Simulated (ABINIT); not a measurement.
Records of electronic-structure calculations. Some values are withheld and marked by numbers in brackets.

BiBSe3 (Pm-3m): zone-centre phonons. The structure is cubic, space group Pm-3m (No. 221). Conventional cell: a = 4.524 Å, b = 4.524 Å, c = 4.524 Å, α = 90.00°, β = 90.00°, γ = 90.00°. Nearest to Bi lie 12 Se at 3.20 Å. Nearest to B lie 6 Se at 2.26 Å. Nearest to Se lie 2 B at 2.26 Å and 4 Bi at 3.20 Å. Farther neighbours and most contacts between anions are not listed. The calculation used DFT LDA, scalar-relativistic, plane waves, HGH norm-conserving pseudopotentials in ABINIT 10.8.3, with cutoff 40 Ha, 6×6×6 k-mesh, nonlocal form Legendre, Gaussian occupations, smearing width 0.01 Ha, q point (0, 0, 0), tolvrs 1.00e-10 in one of its runs. The space group after relaxation is Pm-3m, the volume per atom is 18.5 Å³ and the highest optical zone-centre mode (no LO-TO term) is [1]. The lowest optical zone-centre mode is -366.6 cm⁻¹. For “imaginary optical modes at the zone centre (no q mesh in this session)” the answer is yes. The structure was built from a prototype and need not be the compound's stable phase. The program's warnings: Pseudopotential file pspxc: 1, not equal TO input ixc: 7 
. Spin-orbit coupling is left out, which can matter for the heavy elements here. The HGH files keep few electrons and have no core correction, which is cheap but rough for Bi. In a metal the frequencies hang on the k mesh and the smearing, most of all near Kohn anomalies.

**Question.** What are the withheld values?

[1] highest optical zone-centre mode (no LO-TO term) (BiBSe3): 153.4 cm⁻¹. At the LDA level the optical modes of BiBSe3 (Pm-3m) at the zone centre run from 367i to 153 cm⁻¹, so the structure is a saddle point, with 6 modes beyond 10i cm⁻¹ there.

Measured cost of this study's runs, whether or not they are used above (ABINIT, LDA, BiBSe3, 5 atoms), on shared hosts:

| run | k-mesh | cutoff | hardware | runs | wall time |
| --- | --- | --- | --- | --- | --- |
| single point | 4×4×4 | 40 Ha | 4 MPI ranks of Arm Neoverse V2 | 1 | 10 s |
| relax cell and atoms | 4×4×4 | 40 Ha | 4 MPI ranks of Arm Neoverse V2 | 2 | 22 to 83 s each |
| relax cell and atoms | 6×6×6 | 49 Ha | 4 MPI ranks of Arm Neoverse V2 | 1 | 2.3 min |
| single point | 6×6×6 | 40 Ha | 4 MPI ranks of Arm Neoverse V2 | 1 | 26 s |
| zone-centre linear response | 6×6×6 | 40 Ha | 4 MPI ranks of Arm Neoverse V2 | 1 | 3.8 min |
| zone-centre analysis | 6×6×6 | 40 Ha | 1 thread of Arm Neoverse V2 | 1 | 0.49 s |

Each time is that of one step. Some steps read the files of earlier runs, which need not all be listed here.

[Hosts, paths, dates, database ids (printed as entryN), source tags and the programs' standing remarks are cut or masked in the printed files.]
